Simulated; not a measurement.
# The 2H-WSSe monolayer under a gate

Aim: charge, voltage and capacitance of the 2H-WSSe monolayer in a field-effect set-up.

Method: plane-wave DFT, PBE-D3(BJ), built-in PAW, in the first sound run; inputs show where later runs differ.

**1. Starting point**

The cell holds 3 atoms: 1 Se, 1 W and 1 S. Its edges and angles: a = 3.250 Å, b = 3.250 Å, c = 38.205 Å, α = 90.0°, β = 90.0°, γ = 120.0°. Vacuum lies along c.

**2. Relaxation**

The starting cell is a guess, so the in-plane lattice and the atoms are relaxed first, with the slab cut off from its images along the normal.

The input, input.yaml:

```yaml
crystal:
  lattice:
    - [3.25, 0.0, 0.0]
    - [-1.625, 2.8145825623, 0.0]
    - [0.0, 0.0, 38.2048128075]
  atoms:
    - { symbol: Se, position: [0.3333333333, 0.6666666667, 0.4528225302] }
    - { symbol: W, position: [0.0, 0.0, 0.5028350755] }
    - { symbol: S, position: [0.3333333333, 0.6666666667, 0.5471774698] }
  periodic: [true, true, false]
kpoints:
  mp_grid: { grid: [12, 12, 1] }
hamiltonian:
  xc: pbe
  dispersion: d3bj
scf:
  occupations: { method: fermi_dirac, width: 0.05 }
  convergence: { dr2_threshold: 1.0e-09 }
relax:
  f_tol: 0.004
  max_steps: 90
  cell: {}
output:
  write_potential: true
  write_density: true
  volumetric_format: npy
```

The run is started by

```sh
$ dft run input.yaml --threads 4 --pin off --max-ram 8192MiB --backend cpu --events-out ev --progress --plain --runs-dir out
```

Numbers of over 12 decimals in the logs are rounded to 6 here.

Output:

```text
Warning: relax.cell: scf.convergence.dr2_threshold = 1e-9 eV is looser than the 1.62082495149e-10 eV advised for a relaxation that steers and ends on the stress (1e-10 eV for each atom of the cell: 3, times the square of relax.cell.stress_2d_tol = 0.05 N/m over 13.6 Å (the atoms' height at the walk's start and 5 Å past either face), 3.675e-2 GPa, over a crystal's default 0.05). What an SCF threshold leaves in a stress goes as its square root, and in the free energy as the threshold itself, and one threshold admits the most on a small cell: [figures from the program's tests cut] Set scf.convergence.dr2_threshold to 1.62082495149e-10 eV or tighter. [rest of the remark cut]
Engine: dft, x86_64-unknown-linux-gnu
Pseudopotentials: kind: paw
Pseudopotential: Se, paw, valence charge 16, recommended cutoff 420 eV (normal), Se.paw
Pseudopotential: W, paw, valence charge 14, recommended cutoff 420 eV (normal), W.paw
Pseudopotential: S, paw, valence charge 6, recommended cutoff 420 eV (normal), S.paw
Functional definition: PBE
  parameter kappa = 0.804
  parameter beta = 0.066725
  exchange = pbe_x(kappa = kappa, mu = beta*pi^2/3)
  correlation = pbe_c(beta = beta)
Crystal: 3 atoms, lattice volume = 349.474 Å³
Basis set: ecut = 420 eV, 6943 PW (Γ), exchange–correlation on 48×48×512 points (8 copies of the dense FFT grid, shifted against one another)
Bands: 22, of which v1, the nominal top of the filled ones, is band 18 counted from 1 (17 counted from 0)
Symmetry: 6 space group operations
Space group: P3m1 (ITA 156), of the structure as read, at distance tolerance 7.0e-5 Å
k-points: 19 of 144 (time reversal used)
Non-local potential: Se, projectors of the file, l = 0: 2, l = 1: 2, l = 2: 3, l = 3: 1
Non-local potential: W, projectors of the file, l = 0: 3, l = 1: 2, l = 2: 2, l = 3: 1
Non-local potential: S, projectors of the file, l = 0: 2, l = 1: 2, l = 2: 2
PAW form: soft (Blöchl's): semilocal exchange-correlation on the pseudo side does not see the compensation charge
PAW one-centre angular grid: Se, 590 points (default); XC on 64 Gauss nodes
PAW one-centre angular grid: W, 590 points (default); XC on 64 Gauss nodes
PAW one-centre angular grid: S, 110 points (default); XC on 64 Gauss nodes
Initial density: superposition of atomic densities (neutral atoms: chi_scale 0, normalization atom), corrected by the library's trained network
Initial wavefunctions: pseudopotential atomic-orbital guess
Functional: x = pbe(κ = 0.804, μ = 0.219515), c = pbe(β = 0.066725)
SCF iter   1: F=—  HF=-16758.460566 eV  |F-HF|=—  |Δ(HF+E_count)|=         —  Δρ=2.86e-3  dr2=2.27e-1  ethr=1.77e-3  ⟨swp⟩=13.6  Hψ=3214  notcnv=0
preconditioner: auto → Resta (q_TF=auto, 1.868 Å⁻¹)  ε∞=2.2  [insulator: Δε(μ)=1.224 eV  Ē_g=7.748 eV  σ=0.050 eV  W_gap=1.00  n_scr=22 (ndim 8)  ℏωp=8.4 eV  f_vac=0.803  D(μ)=0.00/eV (n_scr^D=0)  ε∞_Penn≈2.2  vacuum switching on, ρ_ref=4.4e-3 e/Å³]
SCF iter   2: F=—  HF=-16758.545268 eV  |F-HF|=—  |Δ(HF+E_count)|=   8.47e-2  Δρ=5.53e-3  dr2=1.33e0  ethr=6.31e-4  ⟨swp⟩=4.2  Hψ=894  notcnv=0  recentre
SCF iter   3: F=—  HF=-16758.449414 eV  |F-HF|=—  |Δ(HF+E_count)|=   9.59e-2  Δρ=1.41e-3  dr2=7.94e-3  ethr=6.31e-4  ⟨swp⟩=3.4  Hψ=723  notcnv=0
SCF iter   4: F=—  HF=-16758.454132 eV  |F-HF|=—  |Δ(HF+E_count)|=   4.72e-3  Δρ=5.98e-4  dr2=3.59e-3  ethr=2.21e-5  ⟨swp⟩=3.9  Hψ=1190  notcnv=0
SCF iter   5: F=—  HF=-16758.453594 eV  |F-HF|=—  |Δ(HF+E_count)|=   5.38e-4  Δρ=2.28e-4  dr2=7.07e-4  ethr=9.98e-6  ⟨swp⟩=2.3  Hψ=536  notcnv=0
SCF iter   6: F=—  HF=-16758.453496 eV  |F-HF|=—  |Δ(HF+E_count)|=   9.81e-5  Δρ=1.67e-4  dr2=1.78e-4  ethr=1.96e-6  ⟨swp⟩=3.3  Hψ=796  notcnv=0
SCF iter   7: F=—  HF=-16758.453463 eV  |F-HF|=—  |Δ(HF+E_count)|=   3.27e-5  Δρ=2.07e-5  dr2=4.35e-6  ethr=4.94e-7  ⟨swp⟩=3.4  Hψ=881  notcnv=0
SCF iter   8: F=—  HF=-16758.453455 eV  |F-HF|=—  |Δ(HF+E_count)|=   8.40e-6  Δρ=4.77e-6  dr2=1.09e-7  ethr=1.21e-8  ⟨swp⟩=3.4  Hψ=742  notcnv=0
SCF iter   9: F=—  HF=-16758.453455 eV  |F-HF|=—  |Δ(HF+E_count)|=   5.07e-7  Δρ=1.09e-6  dr2=9.13e-9  ethr=3.02e-10  ⟨swp⟩=3.7  Hψ=983  notcnv=0
SCF iter  10: F=—  HF=-16758.453455 eV  |F-HF|=—  |Δ(HF+E_count)|=   1.09e-8  Δρ=4.58e-7  dr2=1.57e-9  ethr=2.53e-11  ⟨swp⟩=3.2  Hψ=913  notcnv=0
SCF iter  11: F=-16758.453455 eV  HF=-16758.453455 eV  |F-HF|=7.42e-10  |Δ(HF+E_count)|=   4.87e-9  Δρ=1.69e-7  dr2=5.65e-10  ethr=2.78e-12  ⟨swp⟩=13.0  Hψ=3268  notcnv=0
SCF 1 converged in 11 iterations: F = -16758.453455 eV  dr2 = 5.65e-10
  greatest PAW one-centre occupation: 1.000 electrons in one spin orbital (limit 2), on the Se atom at site 0 (counted from 0), in its partial waves of l = 2
relax step   1: F+E_penalty+E_count = -16758.45345527 eV  Δ(F+E_penalty+E_count) = +0.000e0 eV  max|allowed force component| = 2.695e0 eV/Å  Δτ_max = 0.0000 Å  P = -6.500 N/m  Ω = 349.474 Å³  fix = [c, alpha, beta]  reactions: c +0.000 N/m  (11 SCF iters, accepted)
Crystal: 3 atoms, lattice volume = 346.527 Å³
Basis set: ecut = 420 eV, 6907 PW (Γ), exchange–correlation on 48×48×512 points (8 copies of the dense FFT grid, shifted against one another)
Initial density: handed on by an earlier stage of this run
Initial wavefunctions: those handed on with the density
iter 1 solved again at ethr=6.67e-4 eV; its pass at ethr=3.10e-3 eV (dr2=2.40e-1 eV) is discarded
SCF iter   1: F=—  HF=-16759.009491 eV  |F-HF|=—  |Δ(HF+E_count)|=         —  Δρ=6.24e-3  dr2=2.46e-1  ethr=6.67e-4  ⟨swp⟩=2.1  Hψ=3524  notcnv=0
preconditioner: auto → Resta (q_TF=auto, 1.871 Å⁻¹)  ε∞=2.0  [insulator: Δε(μ)=1.637 eV  Ē_g=8.420 eV  σ=0.050 eV  W_gap=1.00  n_scr=22 (ndim 8)  ℏωp=8.5 eV  f_vac=0.814  D(μ)=0.00/eV (n_scr^D=0)  ε∞_Penn≈2.0  vacuum switching on, ρ_ref=5.1e-3 e/Å³]
SCF iter   2: F=—  HF=-16758.998415 eV  |F-HF|=—  |Δ(HF+E_count)|=   1.11e-2  Δρ=4.43e-3  dr2=2.13e-1  ethr=6.67e-4  ⟨swp⟩=3.9  Hψ=898  notcnv=0
SCF iter   3: F=—  HF=-16758.966451 eV  |F-HF|=—  |Δ(HF+E_count)|=   3.20e-2  Δρ=1.96e-3  dr2=1.25e-2  ethr=5.92e-4  ⟨swp⟩=2.4  Hψ=739  notcnv=0
SCF iter   4: F=—  HF=-16758.969813 eV  |F-HF|=—  |Δ(HF+E_count)|=   3.36e-3  Δρ=1.17e-3  dr2=4.19e-2  ethr=3.47e-5  ⟨swp⟩=3.7  Hψ=1002  notcnv=0
SCF iter   5: F=—  HF=-16758.965959 eV  |F-HF|=—  |Δ(HF+E_count)|=   3.85e-3  Δρ=3.65e-4  dr2=8.05e-4  ethr=3.47e-5  ⟨swp⟩=2.8  Hψ=663  notcnv=0
SCF iter   6: F=—  HF=-16758.965890 eV  |F-HF|=—  |Δ(HF+E_count)|=   6.88e-5  Δρ=1.30e-4  dr2=1.09e-4  ethr=2.24e-6  ⟨swp⟩=3.7  Hψ=936  notcnv=0
SCF iter   7: F=—  HF=-16758.965876 eV  |F-HF|=—  |Δ(HF+E_count)|=   1.43e-5  Δρ=3.91e-5  dr2=1.20e-5  ethr=3.02e-7  ⟨swp⟩=3.3  Hψ=895  notcnv=0
SCF iter   8: F=—  HF=-16758.965886 eV  |F-HF|=—  |Δ(HF+E_count)|=   1.01e-5  Δρ=1.12e-5  dr2=8.18e-7  ethr=3.34e-8  ⟨swp⟩=2.2  Hψ=620  notcnv=0
SCF iter   9: F=—  HF=-16758.965881 eV  |F-HF|=—  |Δ(HF+E_count)|=   4.33e-6  Δρ=1.75e-6  dr2=1.39e-8  ethr=2.27e-9  ⟨swp⟩=3.7  Hψ=962  notcnv=0
SCF iter  10: F=—  HF=-16758.965881 eV  |F-HF|=—  |Δ(HF+E_count)|=   2.82e-8  Δρ=8.39e-7  dr2=3.79e-9  ethr=3.85e-11  ⟨swp⟩=4.0  Hψ=1042  notcnv=0
SCF iter  11: F=-16758.965881 eV  HF=-16758.965881 eV  |F-HF|=4.37e-11  |Δ(HF+E_count)|=   1.73e-9  Δρ=1.82e-7  dr2=1.27e-10  ethr=2.78e-12  ⟨swp⟩=11.1  Hψ=3656  notcnv=0
SCF 2 converged in 11 iterations: F = -16758.965881 eV  dr2 = 1.27e-10
relax step   2: F+E_penalty+E_count = -16758.96588139 eV  Δ(F+E_penalty+E_count) = -5.124e-1 eV  max|allowed force component| = 8.750e-1 eV/Å  Δτ_max = 0.1967 Å  P = -0.602 N/m  Ω = 346.527 Å³  energy of the carried Pulay correction = +7.241e-5 eV  fix = [c, alpha, beta]  reactions: c -0.000 N/m  (11 SCF iters, accepted)
Crystal: 3 atoms, lattice volume = 343.611 Å³
Basis set: ecut = 420 eV, 6811 PW (Γ), exchange–correlation on 48×48×512 points (8 copies of the dense FFT grid, shifted against one another)
iter 1 solved again at ethr=8.49e-6 eV; its pass at ethr=3.10e-3 eV (dr2=3.06e-3 eV) is discarded
SCF iter   1: F=—  HF=-16758.980889 eV  |F-HF|=—  |Δ(HF+E_count)|=         —  Δρ=6.94e-4  dr2=3.17e-3  ethr=8.49e-6  ⟨swp⟩=3.6  Hψ=3774  notcnv=0
preconditioner: auto → Resta (q_TF=auto, 1.873 Å⁻¹)  ε∞=2.0  [insulator: Δε(μ)=1.794 eV  Ē_g=8.518 eV  σ=0.050 eV  W_gap=1.00  n_scr=22 (ndim 8)  ℏωp=8.5 eV  f_vac=0.811  D(μ)=0.00/eV (n_scr^D=0)  ε∞_Penn≈2.0  vacuum switching on, ρ_ref=5.3e-3 e/Å³]
SCF iter   2: F=—  HF=-16758.981202 eV  |F-HF|=—  |Δ(HF+E_count)|=   3.14e-4  Δρ=5.24e-4  dr2=8.63e-3  ethr=8.49e-6  ⟨swp⟩=2.8  Hψ=741  notcnv=0  recentre
SCF iter   3: F=—  HF=-16758.980568 eV  |F-HF|=—  |Δ(HF+E_count)|=   6.34e-4  Δρ=4.18e-4  dr2=1.06e-3  ethr=8.49e-6  ⟨swp⟩=2.7  Hψ=628  notcnv=0
SCF iter   4: F=—  HF=-16758.980455 eV  |F-HF|=—  |Δ(HF+E_count)|=   1.14e-4  Δρ=1.06e-4  dr2=2.71e-5  ethr=2.94e-6  ⟨swp⟩=2.7  Hψ=605  notcnv=0
SCF iter   5: F=—  HF=-16758.980460 eV  |F-HF|=—  |Δ(HF+E_count)|=   5.17e-6  Δρ=4.21e-5  dr2=1.30e-5  ethr=7.52e-8  ⟨swp⟩=3.4  Hψ=966  notcnv=0
SCF iter   6: F=—  HF=-16758.980462 eV  |F-HF|=—  |Δ(HF+E_count)|=   2.49e-6  Δρ=1.74e-5  dr2=8.74e-7  ethr=3.62e-8  ⟨swp⟩=2.8  Hψ=607  notcnv=0
SCF iter   7: F=—  HF=-16758.980457 eV  |F-HF|=—  |Δ(HF+E_count)|=   4.99e-6  Δρ=5.32e-6  dr2=9.50e-8  ethr=2.43e-9  ⟨swp⟩=3.9  Hψ=1023  notcnv=0
SCF iter   8: F=—  HF=-16758.980457 eV  |F-HF|=—  |Δ(HF+E_count)|=   4.42e-8  Δρ=1.63e-6  dr2=8.77e-9  ethr=2.64e-10  ⟨swp⟩=3.3  Hψ=937  notcnv=0
SCF iter   9: F=-16758.980457 eV  HF=-16758.980457 eV  |F-HF|=4.50e-9  |Δ(HF+E_count)|=   1.96e-8  Δρ=5.21e-7  dr2=7.27e-10  ethr=2.78e-12  ⟨swp⟩=12.1  Hψ=4048  notcnv=0
SCF 3 converged in 9 iterations: F = -16758.980457 eV  dr2 = 7.27e-10
relax step   3: F+E_penalty+E_count = -16758.98045746 eV  Δ(F+E_penalty+E_count) = -1.458e-2 eV  max|allowed force component| = 6.412e-2 eV/Å  Δτ_max = 0.0205 Å  P = -0.175 N/m  Ω = 343.611 Å³  energy of the carried Pulay correction = +1.446e-4 eV  fix = [c, alpha, beta]  reactions: c -0.000 N/m  (9 SCF iters, accepted)
[...]
relax step   4: F+E_penalty+E_count = -16758.98062913 eV  Δ(F+E_penalty+E_count) = -1.717e-4 eV  max|allowed force component| = 1.327e-2 eV/Å  Δτ_max = 0.0030 Å  P = +0.050 N/m  Ω = 343.225 Å³  energy of the carried Pulay correction = +1.542e-4 eV  fix = [c, alpha, beta]  reactions: c +0.000 N/m  (8 SCF iters, accepted)
[...]
relax step   5: F+E_penalty+E_count = -16758.98063576 eV  Δ(F+E_penalty+E_count) = -6.627e-6 eV  max|allowed force component| = 1.065e-3 eV/Å  Δτ_max = 0.0005 Å  P = +0.000 N/m  Ω = 343.325 Å³  energy of the carried Pulay correction = +1.517e-4 eV  fix = [c, alpha, beta]  reactions: c +0.000 N/m  (6 SCF iters, accepted)
Initial wavefunctions: pseudopotential atomic-orbital guess (no wavefunctions were taken with the density)
iter 1 solved again at ethr=1.04e-7 eV; its pass at ethr=3.10e-3 eV (dr2=3.76e-5 eV) is discarded
SCF iter   1: F=—  HF=-16758.980459 eV  |F-HF|=—  |Δ(HF+E_count)|=         —  Δρ=1.18e-5  dr2=6.97e-8  ethr=1.04e-7  ⟨swp⟩=7.1  Hψ=5605  notcnv=0
SCF iter   2: F=—  HF=-16758.980459 eV  |F-HF|=—  |Δ(HF+E_count)|=   3.43e-7  Δρ=6.00e-6  dr2=1.80e-8  ethr=1.94e-10  ⟨swp⟩=4.5  Hψ=1173  notcnv=0
SCF iter   3: F=—  HF=-16758.980459 eV  |F-HF|=—  |Δ(HF+E_count)|=   1.35e-8  Δρ=1.16e-6  dr2=2.78e-8  ethr=5.00e-11  ⟨swp⟩=2.9  Hψ=836  notcnv=0
SCF iter   4: F=—  HF=-16758.980459 eV  |F-HF|=—  |Δ(HF+E_count)|=   1.81e-9  Δρ=7.07e-7  dr2=5.84e-9  ethr=5.00e-11  ⟨swp⟩=3.0  Hψ=632  notcnv=0
SCF iter   5: F=-16758.980459 eV  HF=-16758.980459 eV  |F-HF|=3.27e-10  |Δ(HF+E_count)|=  2.51e-10  Δρ=2.43e-7  dr2=3.47e-10  ethr=2.78e-12  ⟨swp⟩=14.7  Hψ=3850  notcnv=0
SCF 6 converged in 5 iterations: F = -16758.980459 eV  dr2 = 3.47e-10
relax step   6: F+E_penalty+E_count = -16758.98045890 eV  Δ(F+E_penalty+E_count) = +1.769e-4 eV  max|allowed force component| = 9.901e-4 eV/Å  Δτ_max = 0.0000 Å  P = +0.003 N/m  Ω = 343.325 Å³  fix = [c, alpha, beta]  reactions: c +0.000 N/m  stress off target by 2.86e-3 N/m on what of the cell is left free  SCF on the basis re-selected at this cell (its energy is not comparable with the rows above)  (5 SCF iters)
basis re-selected at this cell: Δ(F+E_penalty+E_count) = +1.769e-4 eV, ΔP = +0.003 N/m vs the last step (what re-selecting the basis moved, of the pressure what is left beyond the Pulay correction that the steps carried, after the strain that the cell walked since its last selection, with what the two solves' SCF thresholds leave and, on support functions, any second-order correction that the steps lacked; it is no m [...]
SCF converged after 5 iterations
Free energy (F): -16758.980459 eV
Harris-Foulkes:  -16758.980459 eV  (|F-HF|=3.27e-10)
Internal energy: -16758.980459 eV  (E = F + TS)
E sigma→0 (E₀):  -16758.980459 eV
Fermi energy:    -4.528081 eV
--- Per-component energies (eV) ---
  E_band       = -1141.771819
  E_kinetic    = 677.654197
  E_local      = -108326.643342  (includes V_loc(G=0)·N_el)
  E_nonlocal   = -566.421712
  E_hartree    = 53705.342844
  E_xc         = -469.180057
  E_vxc        = -425.657630  (∫ρ·V_xc dr)
  E_paw        = -11074.258229  (= ΣΔE_a)
  E_vpaw       = 88.611191  (= ΣTr[D̂ρ^β])
  E_aug_tail   = -0.000667  (compensation charges beyond the density's cutoff)
  E_ewald      = 49295.497823
  E_disp       = -0.971315  (pairwise vdW)
  E_smearing   = -0.000000  (= −TS)
  E_closure    = -0.000000  (closes the sum)
  Σ components = -16758.980459   (vs F -16758.980459, Δ=0.00e0)
--- Forces (eV/Å), atoms counted from 1 ---
  atom   1  Se    -0.00000000    -0.00000000     0.00067481
  atom   2  W      0.00000000     0.00000000     0.00031874
  atom   3  S      0.00000000     0.00000000    -0.00098839
  max |Σ_I F_I| component: 5.16e-6 eV/Å
--- 2D stress c σ (N/m, compression-positive) ---
        0.002859       0.000000      -0.000000
        0.000000       0.002859      -0.000000
       -0.000000      -0.000000       0.000000
  P = ½ c Tr σ = 0.0029 N/m
--- Band table (eV; the first three rows and the last of 19) ---
  k-point 0: bands = [... 14 lower, -7.7013, -6.6055, -6.6055, -5.5453, -2.4177, -2.4177, -2.1755, -2.1755]
  k-point 1: bands = [... 14 lower, -7.8369, -6.7594, -6.6423, -5.5796, -2.6238, -2.5325, -2.3712, -2.1503]
  k-point 2: bands = [... 14 lower, -7.8160, -7.0252, -6.8237, -5.7933, -3.2030, -2.6181, -2.5820, -1.7357]
  k-point 18: bands = [... 14 lower, -9.1916, -8.6925, -7.7692, -5.3932, -3.5801, -2.3291, -1.5779, -0.0597]
  the weakly bound empty levels are not read free of the cell's end (no_gap_told)
--- Relaxed structure (5 steps of the walk, 5 accepted, 1 SCFs on fresh bases) ---
  F+E_penalty+E_count = -16758.98045890 eV   max|allowed force component| = 9.901e-4 eV/Å   (the final SCF, on the basis selected at the relaxed cell)
  cell:  # Å, volume = 343.3253 Å³
    - [3.221281, 0, 0]
    - [-1.610640, 2.789711, 0]
    - [0, 0, 38.2048128075]
  atoms:
    - { symbol: Se, position: [0.333333, 0.666667, 0.457500] }
    - { symbol: W, position: [0, -3.700743415524894e-17, 0.502477] }
    - { symbol: S, position: [0.333333, 0.666667, 0.542858] }
```

The job ended after 59 s (4 threads of Intel Xeon at 2.50GHz (Skylake/Cascade Lake), shared host; peak memory 0.72 GiB; 3.5 min of CPU time).

Relaxation path:

```csv
step,energy less that of the first step (eV),largest force component (eV/Å),volume (Å³)
1,0.0000,2.6948,349.47
2,-0.5124,0.8750,346.53
3,-0.5270,0.0641,343.61
4,-0.5272,0.0133,343.22
5,-0.5272,0.0011,343.33
6*,-0.5270,0.0010,343.33
```

Relaxation steps marked * repeat the geometry before them on a plane-wave basis chosen anew for their cell, so energy and pressure can jump there.

Forces are held to the 6 operations that the run works with; a distortion that breaks them can't arise in this run.

```csv
cell as run,before,after,change
a (Å),3.250,3.221,-0.9 %
b (Å),3.250,3.221,-0.9 %
```

The atoms that moved most (Å, along periodic axes as changes of fractional coordinates times the final cell, across vacuum about the mean position):

```csv
atom,dx,dy,dz,length
Se1,0.000,0.000,0.179,0.179
S3,0.000,0.000,-0.165,0.165
W2,0.000,0.000,-0.014,0.014
```

Final coordinates:

```xyz
3
Lattice="3.2213 0.0000 0.0000 -1.6106 2.7897 0.0000 0.0000 0.0000 38.2048" Properties=species:S:1:pos:R:3
Se    0.0000    1.8598   17.4787
W     0.0000    0.0000   19.1970
S     0.0000    1.8598   20.7398
```

The lattice constant a goes from 3.250 to 3.221 Å.

(Continued in part 2 of 3.)

[Logs are printed without paths, hosts, clocks, repeated set-up lines and the standing remarks that a program may print on its own settings, such as how far it seeks lower states.]

[Hosts, paths, dates, database ids (printed as entryN), source tags and the programs' standing remarks are cut or masked in the printed files.]

[Maps of the electrostatic potential energy from the program leave out the sawtooth potential of an applied field or a dipole correction, so their vacuum need not be flat; planar profiles and work functions include it.]
